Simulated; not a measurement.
**linear Pt chain, moments started antiparallel under tension and compression**

Does stretching change the magnetism or the channel count of the linear Pt chain, moments started antiparallel?

Program: an electronic-structure code. Level of theory: DFT PBE, plane waves, PAW; relaxation of a chain's period, in the first sound run; inputs show where later runs differ. Results are calculated unless marked as measured.

### 1. The starting structure

The cell holds 2 atoms: 2 Pt. Its edges and angles: a = 7.500 Å, b = 7.500 Å, c = 5.168 Å, α = 90.0°, β = 90.0°, γ = 90.0°. Vacuum lies along a and b. The structure's axis is c.

### 2. Relaxation of atoms and period

Band widths follow the bond lengths, so the chain is relaxed first. The atoms and the third cell vector are free; the box across stays fixed as vacuum. Moments are seeded so that a magnetic state can form if it lies lower. A Fermi-Dirac smearing is set since the result may be a metal. The pressure printed is a third of the stress's trace over the whole box, vacuum included; only the stress along the axis is relaxed.

The input, input.yaml:

```yaml
crystal:
  lattice:
    - [7.5, 0.0, 0.0]
    - [0.0, 7.5, 0.0]
    - [0.0, 0.0, 5.168]
  atoms:
    - { symbol: Pt, position: [0.5, 0.5, 0.0], spin: 0.6 }
    - { symbol: Pt, position: [0.5, 0.5, 0.5], spin: -0.6 }
magnetization:
  spin_polarized: true
kpoints:
  mp_grid: { grid: [1, 1, 16] }
scf:
  occupations: { method: fermi_dirac, width: 0.05 }
hamiltonian:
  xc: pbe
relax:
  cell: { fix: [a, b, alpha, beta, gamma] }
  max_steps: 60
```

Command:

```bash
dft run input.yaml --threads 4 --pin off --max-ram 8192MiB --backend cpu --events-out ev --progress --plain --runs-dir out
```

Numbers of over 12 decimals in the logs are rounded to 6 here.

The program printed:

```text
Engine: dft, x86_64-unknown-linux-gnu
Pseudopotentials: kind: paw
Pseudopotential: Pt, paw, valence charge 18, recommended cutoff 420 eV (normal), Pt.paw
Functional definition: PBE
  parameter kappa = 0.804
  parameter beta = 0.066725
  exchange = pbe_x(kappa = kappa, mu = beta*pi^2/3)
  correlation = pbe_c(beta = beta)
Crystal: 2 atoms, lattice volume = 290.700 Å³
Basis set: ecut = 420 eV, 5729 PW (Γ), exchange–correlation on 108×108×72 points (8 copies of the dense FFT grid, shifted against one another)
Bands: 23, of which v1, the nominal top of the filled ones, is band 18 counted from 1 (17 counted from 0)
Symmetry: 16 space group operations
Space group: P4/mmm (ITA 123), of the structure as read, at distance tolerance 6.6e-5 Å
Magnetic group: BNS 123.348 (UNI 1008), of the structure as read, at distance tolerance 6.6e-5 Å
k-points: 9 of 16
Non-local potential: Pt, projectors of the file, l = 0: 3, l = 1: 2, l = 2: 2, l = 3: 1
PAW form: soft (Blöchl's): semilocal exchange-correlation on the pseudo side does not see the compensation charge
PAW one-centre angular grid: Pt, 590 points (default); XC on 64 Gauss nodes
Initial density: superposition of atomic densities (neutral atoms: chi_scale 0, normalization atom)
Starting moments: Σ|m| = 1.2 μB on 2 of 2 sites
Starting magnetic order: antiferromagnet; a translation exchanges its spin sublattices: spin-degenerate at every k-point
Initial wavefunctions: pseudopotential atomic-orbital guess
Functional: x = pbe(κ = 0.804, μ = 0.219515), c = pbe(β = 0.066725)
iter 1 solved again at ethr=2.91e-3 eV; its pass at ethr=3.10e-3 eV (dr2=1.05e0 eV) is discarded
SCF iter   1: F=—  HF=-25039.587308 eV  |F-HF|=—  |Δ(HF+E_count)|=         —  Δρ=1.21e-2 (↑1.21e-2 ↓1.21e-2)  dr2=1.05e0  dr2_m=4.20e-2  M=0.000 μB ∫|m|=0.744 μB  β_m=0.30  ethr=2.91e-3  ⟨swp⟩=1.0  Hψ=1165  notcnv=0
Mixer restart at iter 1: flushing history
preconditioner: auto → LDOS  [metal: Δε(μ)=0.112 eV  Ē_g=4.787 eV  σ=0.050 eV  W_gap=0.45  n_scr=38 (ndim 8)  ℏωp=9.7 eV  f_vac=0.709  D(μ)=9.71/eV (n_scr^D=68)]
spin=Collinear: LDOS preconditioning applied to the charge; magnetization (m = ρ↑ − ρ↓) channel mixes plain (no charge-response kernel on spin).
SCF iter   2: F=—  HF=-25039.756335 eV  |F-HF|=—  |Δ(HF+E_count)|=   1.69e-1  Δρ=7.88e-3 (↑7.88e-3 ↓7.88e-3)  dr2=3.43e-1  dr2_m=3.13e-2  M=0.000 μB ∫|m|=0.675 μB  β_m=0.52  ethr=2.91e-3  ⟨swp⟩=2.0  Hψ=235  notcnv=0
SCF iter   3: F=—  HF=-25040.115552 eV  |F-HF|=—  |Δ(HF+E_count)|=   3.59e-1  Δρ=2.62e-3 (↑2.62e-3 ↓2.62e-3)  dr2=8.15e-3  dr2_m=1.24e-2  M=0.000 μB ∫|m|=0.461 μB  β_m=0.76  ethr=9.54e-4  ⟨swp⟩=2.3  Hψ=365  notcnv=0
SCF iter   4: F=—  HF=-25040.197014 eV  |F-HF|=—  |Δ(HF+E_count)|=         —  Δρ=1.79e-3 (↑1.79e-3 ↓1.79e-3)  dr2=1.13e-3  dr2_m=8.12e-3  M=0.000 μB ∫|m|=0.118 μB  β_m=0.76  ethr=2.26e-5  ⟨swp⟩=2.0  Hψ=456  notcnv=0
Mixer restart at iter 4: flushing history
SCF iter   5: F=—  HF=-25040.197211 eV  |F-HF|=—  |Δ(HF+E_count)|=   1.97e-4  Δρ=7.52e-4 (↑7.52e-4 ↓7.52e-4)  dr2=2.31e-4  dr2_m=1.45e-3  M=0.000 μB ∫|m|=0.066 μB  β_m=0.88  ethr=3.14e-6  ⟨swp⟩=2.0  Hψ=408  notcnv=0
SCF iter   6: F=—  HF=-25040.197829 eV  |F-HF|=—  |Δ(HF+E_count)|=   6.18e-4  Δρ=2.57e-4 (↑2.57e-4 ↓2.57e-4)  dr2=3.96e-4  dr2_m=7.02e-5  M=0.000 μB ∫|m|=0.022 μB  β_m=0.79  ethr=6.41e-7  ⟨swp⟩=2.0  Hψ=408  notcnv=0
SCF iter   7: F=—  HF=-25040.197742 eV  |F-HF|=—  |Δ(HF+E_count)|=   8.72e-5  Δρ=5.53e-5 (↑5.53e-5 ↓5.53e-5)  dr2=3.54e-7  dr2_m=7.89e-6  M=0.000 μB ∫|m|=0.010 μB  β_m=0.90  ethr=6.41e-7  ⟨swp⟩=2.1  Hψ=387  notcnv=0
SCF iter   8: F=—  HF=-25040.197668 eV  |F-HF|=—  |Δ(HF+E_count)|=   7.37e-5  Δρ=9.72e-6 (↑9.72e-6 ↓9.72e-6)  dr2=3.37e-7  dr2_m=7.97e-8  M=0.000 μB ∫|m|=0.000 μB  β_m=0.82  ethr=9.83e-10  ⟨swp⟩=3.0  Hψ=482  notcnv=0
SCF iter   9: F=—  HF=-25040.197668 eV  |F-HF|=—  |Δ(HF+E_count)|=   2.15e-8  Δρ=2.97e-6 (↑2.97e-6 ↓2.97e-6)  dr2=1.18e-8  dr2_m=1.30e-8  M=0.000 μB ∫|m|=0.000 μB  β_m=0.91  ethr=9.35e-10  ⟨swp⟩=2.3  Hψ=342  notcnv=0
SCF iter  10: F=—  HF=-25040.197668 eV  |F-HF|=—  |Δ(HF+E_count)|=   2.24e-8  Δρ=3.30e-7 (↑3.30e-7 ↓3.30e-7)  dr2=6.57e-10  dr2_m=7.68e-11  M=0.000 μB ∫|m|=0.000 μB  β_m=0.87  ethr=3.28e-11  ⟨swp⟩=2.0  Hψ=358  notcnv=0
SCF iter  11: F=-25040.197668 eV  HF=-25040.197668 eV  |F-HF|=2.18e-11  |Δ(HF+E_count)|=  4.37e-11  Δρ=7.18e-8 (↑7.18e-8 ↓7.18e-8)  dr2=5.06e-11  dr2_m=6.62e-12  M=0.000 μB ∫|m|=0.000 μB  ethr=1.83e-12  ⟨swp⟩=1.0  Hψ=536  notcnv=0
WARN: the starting moments were not kept: the SCF closed with an absolute magnetisation of 7.7e-6 μB, where they sum to 1.2 μB in size (2 sites). That is at most 0.1 of that sum. Measured as dr2_m measures the in/out step, that magnetisation stands 4.7e-12 eV from none, at or under the dr2_threshold of 1.0e-7 eV: it is no larger than a step whose dr2_m would equal this threshold. The system may hold no moment; this S [...]
SCF 1 converged in 11 iterations: F = -25040.197668 eV  dr2 = 5.06e-11
  greatest PAW one-centre occupation: 1.000 electrons in one spin orbital (limit 2), on the Pt atom at site 1 (counted from 0), in its partial waves of l = 0
relax step   1: F+E_penalty+E_count = -25040.19766806 eV  Δ(F+E_penalty+E_count) = +0.000e0 eV  max|allowed force component| = 0.000e0 eV/Å  Δτ_max = 0.0000 Å  P = -2.189 GPa  Ω = 290.700 Å³  fix = [a, b, alpha, beta, gamma]  reactions: a -0.102, b -0.102 GPa  (11 SCF iters, dr2 threshold 1.00e-7 eV, accepted)
Crystal: 2 atoms, lattice volume = 276.528 Å³
Basis set: ecut = 420 eV, 5409 PW (Γ), exchange–correlation on 108×108×72 points (8 copies of the dense FFT grid, shifted against one another)
Initial density: handed on by an earlier stage of this run
Starting moments: Σ|m| = 1.2 μB on 2 of 2 sites; this step starts from the density that it was given
Initial wavefunctions: those handed on with the density
iter 1 solved again at ethr=4.38e-5 eV; its pass at ethr=3.10e-3 eV (dr2=1.58e-2 eV) is discarded
SCF iter   1: F=—  HF=-25040.677008 eV  |F-HF|=—  |Δ(HF+E_count)|=         —  Δρ=1.38e-3 (↑1.38e-3 ↓1.38e-3)  dr2=1.05e-2  dr2_m=3.62e-4  M=0.000 μB ∫|m|=0.017 μB  β_m=0.30  ethr=4.38e-5  ⟨swp⟩=1.3  Hψ=1189  notcnv=0
preconditioner: auto → LDOS  [metal: Δε(μ)=0.069 eV  Ē_g=5.329 eV  σ=0.050 eV  W_gap=0.33  n_scr=38 (ndim 8)  ℏωp=10.0 eV  f_vac=0.710  D(μ)=4.33/eV (n_scr^D=22)]
spin=Collinear: LDOS preconditioning applied to the charge; magnetization (m = ρ↑ − ρ↓) channel mixes plain (no charge-response kernel on spin).
[...]
SCF iter   6: F=-25040.838371 eV  HF=-25040.838371 eV  |F-HF|=3.83e-9  |Δ(HF+E_count)|=   3.69e-8  Δρ=7.98e-7 (↑7.98e-7 ↓7.98e-7)  dr2=6.51e-9  dr2_m=1.88e-10  M=0.000 μB ∫|m|=0.000 μB  β_m=0.86  ethr=4.64e-11  ⟨swp⟩=2.0  Hψ=726  notcnv=0
SCF iter   7: F=-25040.838371 eV  HF=-25040.838371 eV  |F-HF|=9.79e-10  |Δ(HF+E_count)|=   7.60e-9  Δρ=3.18e-7 (↑3.18e-7 ↓3.18e-7)  dr2=1.12e-9  dr2_m=2.25e-11  M=0.000 μB ∫|m|=0.000 μB  ethr=1.81e-11  ⟨swp⟩=1.0  Hψ=637  notcnv=0
the starting moments were not kept: the SCF closed with an absolute magnetisation of 4.3e-6 μB, where they sum to 1.2 μB in size (2 sites). That is at most 0.1 of that sum. Measured as dr2_m measures the in/out step, that magnetisation stands 3.2e-12 eV from none, at or under the dr2_threshold of 2.0e-7 eV: it is no larger than a step whose dr2_m would equal this threshold.
SCF 3 converged in 7 iterations: F = -25040.838371 eV  dr2 = 1.12e-9
relax step   3: F+E_penalty+E_count = -25040.83837131 eV  Δ(F+E_penalty+E_count) = -1.634e-1 eV  max|allowed force component| = 0.000e0 eV/Å  Δτ_max = 0.0000 Å  P = +0.259 GPa  Ω = 262.357 Å³  energy of the carried Pulay correction = +3.050e-3 eV  fix = [a, b, alpha, beta, gamma]  reactions: a -0.103, b -0.103 GPa  (7 SCF iters, dr2 threshold 2.00e-7 eV, accepted)
[...]
relax step   4: F+E_penalty+E_count = -25040.84386190 eV  Δ(F+E_penalty+E_count) = -5.491e-3 eV  max|allowed force component| = 0.000e0 eV/Å  Δτ_max = 0.0000 Å  P = -0.165 GPa  Ω = 265.123 Å³  energy of the carried Pulay correction = +2.750e-3 eV  fix = [a, b, alpha, beta, gamma]  reactions: a -0.104, b -0.104 GPa  (6 SCF iters, dr2 threshold 2.00e-7 eV, accepted)
[...]
relax step   5: F+E_penalty+E_count = -25040.84452391 eV  Δ(F+E_penalty+E_count) = -6.620e-4 eV  max|allowed force component| = 0.000e0 eV/Å  Δτ_max = 0.0000 Å  P = -0.071 GPa  Ω = 264.479 Å³  energy of the carried Pulay correction = +2.820e-3 eV  fix = [a, b, alpha, beta, gamma]  reactions: a -0.104, b -0.104 GPa  (5 SCF iters, dr2 threshold 2.00e-7 eV, accepted)
Basis set: ecut = 420 eV, 5191 PW (Γ), exchange–correlation on 108×108×64 points (8 copies of the dense FFT grid, shifted against one another)
Initial wavefunctions: pseudopotential atomic-orbital guess (no wavefunctions were taken with the density)
iter 1 solved again at ethr=1.93e-7 eV; its pass at ethr=3.10e-3 eV (dr2=6.94e-5 eV) is discarded
SCF iter   1: F=—  HF=-25040.841541 eV  |F-HF|=—  |Δ(HF+E_count)|=         —  Δρ=9.84e-5 (↑9.84e-5 ↓9.84e-5)  dr2=1.78e-5  dr2_m=7.18e-11  M=0.000 μB ∫|m|=0.000 μB  β_m=0.65  ethr=1.93e-7  ⟨swp⟩=3.6  Hψ=1520  notcnv=0
preconditioner: auto → LDOS  [metal: Δε(μ)=0.084 eV  Ē_g=5.690 eV  σ=0.050 eV  W_gap=0.37  n_scr=10 (ndim 8)  ℏωp=10.2 eV  f_vac=0.711  D(μ)=3.10/eV (n_scr^D=10)]
spin=Collinear: LDOS preconditioning applied to the charge; magnetization (m = ρ↑ − ρ↓) channel mixes plain (no charge-response kernel on spin).
SCF iter   2: F=—  HF=-25040.841334 eV  |F-HF|=—  |Δ(HF+E_count)|=   2.07e-4  Δρ=3.22e-5 (↑3.22e-5 ↓3.22e-5)  dr2=1.77e-6  dr2_m=1.14e-11  M=0.000 μB ∫|m|=0.000 μB  β_m=0.58  ethr=4.94e-8  ⟨swp⟩=2.4  Hψ=372  notcnv=0
SCF iter   3: F=—  HF=-25040.841335 eV  |F-HF|=—  |Δ(HF+E_count)|=   1.32e-6  Δρ=7.20e-6 (↑7.20e-6 ↓7.20e-6)  dr2=1.10e-7  dr2_m=1.26e-12  M=0.000 μB ∫|m|=0.000 μB  β_m=0.77  ethr=4.92e-9  ⟨swp⟩=2.3  Hψ=321  notcnv=0
SCF iter   4: F=—  HF=-25040.841336 eV  |F-HF|=—  |Δ(HF+E_count)|=   3.83e-7  Δρ=5.37e-7 (↑5.37e-7 ↓5.37e-7)  dr2=1.44e-9  dr2_m=4.53e-14  M=0.000 μB ∫|m|=0.000 μB  β_m=0.86  ethr=3.06e-10  ⟨swp⟩=2.0  Hψ=298  notcnv=0
SCF iter   5: F=—  HF=-25040.841335 eV  |F-HF|=—  |Δ(HF+E_count)|=   1.54e-7  Δρ=1.24e-7 (↑1.24e-7 ↓1.24e-7)  dr2=5.77e-11  dr2_m=7.73e-15  M=0.000 μB ∫|m|=0.000 μB  β_m=0.80  ethr=4.00e-12  ⟨swp⟩=2.2  Hψ=340  notcnv=0
SCF iter   6: F=—  HF=-25040.841335 eV  |F-HF|=—  |Δ(HF+E_count)|=  6.18e-11  Δρ=1.96e-8 (↑1.96e-8 ↓1.96e-8)  dr2=1.85e-12  dr2_m=7.57e-16  M=0.000 μB ∫|m|=0.000 μB  β_m=0.86  ethr=1.00e-12  ⟨swp⟩=1.8  Hψ=214  notcnv=0
SCF iter   7: F=-25040.841335 eV  HF=-25040.841335 eV  |F-HF|=0.00e0  |Δ(HF+E_count)|=  7.28e-12  Δρ=3.87e-9 (↑3.87e-9 ↓3.87e-9)  dr2=1.12e-13  dr2_m=1.48e-17  M=0.000 μB ∫|m|=0.000 μB  ethr=1.00e-12  ⟨swp⟩=4.0  Hψ=854  notcnv=0
the starting moments were not kept: the SCF closed with an absolute magnetisation of 2.1e-9 μB, where they sum to 1.2 μB in size (2 sites). That is at most 0.1 of that sum. Measured as dr2_m measures the in/out step, that magnetisation stands 5.4e-19 eV from none, at or under the dr2_threshold of 2.0e-11 eV: it is no larger than a step whose dr2_m would equal this threshold.
SCF 6 converged in 7 iterations: F = -25040.841335 eV  dr2 = 1.12e-13
relax step   6: F+E_penalty+E_count = -25040.84133544 eV  Δ(F+E_penalty+E_count) = +3.188e-3 eV  max|allowed force component| = 0.000e0 eV/Å  Δτ_max = 0.0000 Å  P = -0.071 GPa  Ω = 264.479 Å³  fix = [a, b, alpha, beta, gamma]  reactions: a -0.102, b -0.102 GPa  stress off target by 8.04e-3 GPa on what of the cell is left free  SCF on the basis re-selected at this cell (its energy is not comparable with the rows above)  (7 SCF iters)
basis re-selected at this cell: Δ(F+E_penalty+E_count) = +3.188e-3 eV, ΔP = +0.000 GPa vs the last step (what re-selecting the basis moved, of the pressure what is left beyond the Pulay correction that the steps carried, after the strain that the cell walked since its last selection, with what the two solves' SCF thresholds leave and, on support functions, any second-order correction that the steps lacked; it is no measure of the basis error at this ecutwfc). The dense FFT grid was sized anew with the basis: this SCF ran on 54×54×32 points, the steps before it on 54×54×36, so part of this shift can come from that change (see relax.cell in the input reference). [rest of the remark cut]
SCF converged after 7 iterations
Magnetization: 0.0000 μB (18.0000 up, 18.0000 down)
Absolute magnetization: 0.0000 μB (∫|ρ↑−ρ↓|, with the PAW one-centre terms)
Spin contamination: 0.0000 ħ² per cell (⟨S²⟩ above its minimum at these occupations)
Per-site moments (μB) at R_I (Å): [(2.90337772371118e-10, 0.969756), (-2.90337772371118e-10, 0.969756)]
Free energy (F): -25040.841335 eV
Harris-Foulkes:  -25040.841335 eV  (|F-HF|=0.00e0)
Internal energy: -25040.816755 eV  (E = F + TS)
E sigma→0 (E₀):  -25040.829045 eV
Entropy (-TS):   -0.024580 eV (-12.290 meV/atom)
Fermi energy:    -2.797300 eV
--- Per-component energies (eV) ---
  E_band       = -1151.814627
  E_kinetic    = 1273.147134
  E_local      = -10815.049629  (includes V_loc(G=0)·N_el)
  E_nonlocal   = 403.683918
  E_hartree    = 4583.278676
  E_xc         = -518.021368
  E_vxc        = -597.545411  (∫ρ·V_xc dr)
  E_paw        = -18910.617608  (= ΣΔE_a)
  E_vpaw       = -582.608362  (= ΣTr[D̂ρ^β])
  E_aug_tail   = 0.000397  (compensation charges beyond the density's cutoff)
  E_ewald      = -1057.238275
  E_smearing   = -0.024580  (= −TS)
  E_closure    = -0.000000  (closes the sum)
  Σ components = -25040.841335   (vs F -25040.841335, Δ=0.00e0)
--- Forces (eV/Å), atoms counted from 1 ---
  atom   1  Pt     0.00000000     0.00000000     0.00000000
  atom   2  Pt    -0.00000000     0.00000000     0.00000000
  max |Σ_I F_I| component: 5.05e-29 eV/Å
--- Stress (GPa, compression-positive) ---
       -0.102380       0.000000       0.000000
        0.000000      -0.102380       0.000000
        0.000000       0.000000      -0.008036
  P = ⅓ Tr σ = -0.0709 GPa (-0.709 kbar)
--- Relaxed structure (5 steps of the walk, 5 accepted, 1 SCFs on fresh bases) ---
  F+E_penalty+E_count = -25040.84133544 eV   max|allowed force component| = 0.000e0 eV/Å   (the final SCF, on the basis selected at the relaxed cell)
  cell:  # Å, volume = 264.4789 Å³
    - [7.5, 0.0, 0.0]
    - [0.0, 7.5, 0.0]
    - [0.0, 0.0, 4.701846]
  atoms:
    - { symbol: Pt, position: [0.5, 0.5, 0.0] }
    - { symbol: Pt, position: [0.5, 0.5, 0.5] }
```

The job ended after 16 s (4 threads of AMD EPYC 7R43, shared host; peak memory 0.64 GiB).

Relaxation path:

| step | energy less that of the first step (eV) | largest force component (eV/Å) | pressure (GPa) | volume (Å³) |
| --- | --- | --- | --- | --- |
| 1 | 0.0000 | 0.0000 | -2.19 | 290.70 |
| 2 | -0.4773 | 0.0000 | -1.42 | 276.53 |
| 3 | -0.6407 | 0.0000 | 0.26 | 262.36 |
| 4 | -0.6462 | 0.0000 | -0.17 | 265.12 |
| 5 | -0.6469 | 0.0000 | -0.07 | 264.48 |
| 6* | -0.6437 | 0.0000 | -0.07 | 264.48 |

Relaxation steps marked * repeat the geometry before them on a plane-wave basis chosen anew for their cell, so energy and pressure can jump there.

Forces are held to the 16 operations that the run works with; a distortion that breaks them can't arise in this run.

| cell as run | before | after | change |
| --- | --- | --- | --- |
| c (Å) | 5.168 | 4.702 | -9.0 % |

The relaxed structure:

```cif
data_structure
_symmetry_space_group_name_H-M 'P 1'
_symmetry_Int_Tables_number 1
_cell_length_a 7.5000
_cell_length_b 7.5000
_cell_length_c 4.7018
_cell_angle_alpha 90.000
_cell_angle_beta 90.000
_cell_angle_gamma 90.000
_cell_volume 264.48
loop_
_atom_site_label
_atom_site_type_symbol
_atom_site_fract_x
_atom_site_fract_y
_atom_site_fract_z
_atom_site_occupancy
Pt1 Pt 0.50000 0.50000 0.00000 1
Pt2 Pt 0.50000 0.50000 0.50000 1
```

Numbers from this step:

```yaml
energy_at_zero_smearing: -25040.8290 eV
cell_length_along_the_wire: 4.702 Å
```

The cell's length comes to 4.702 Å with no moment. The two atoms stand evenly on a line, so the true period is half of it.

[end of part 1 of 3]

[Logs are printed without paths, hosts, clocks, repeated set-up lines and the standing remarks that a program may print on its own settings, such as how far it seeks lower states.]

[Hosts, paths, dates, database ids (printed as entryN), source tags and the programs' standing remarks are cut or masked in the printed files.]
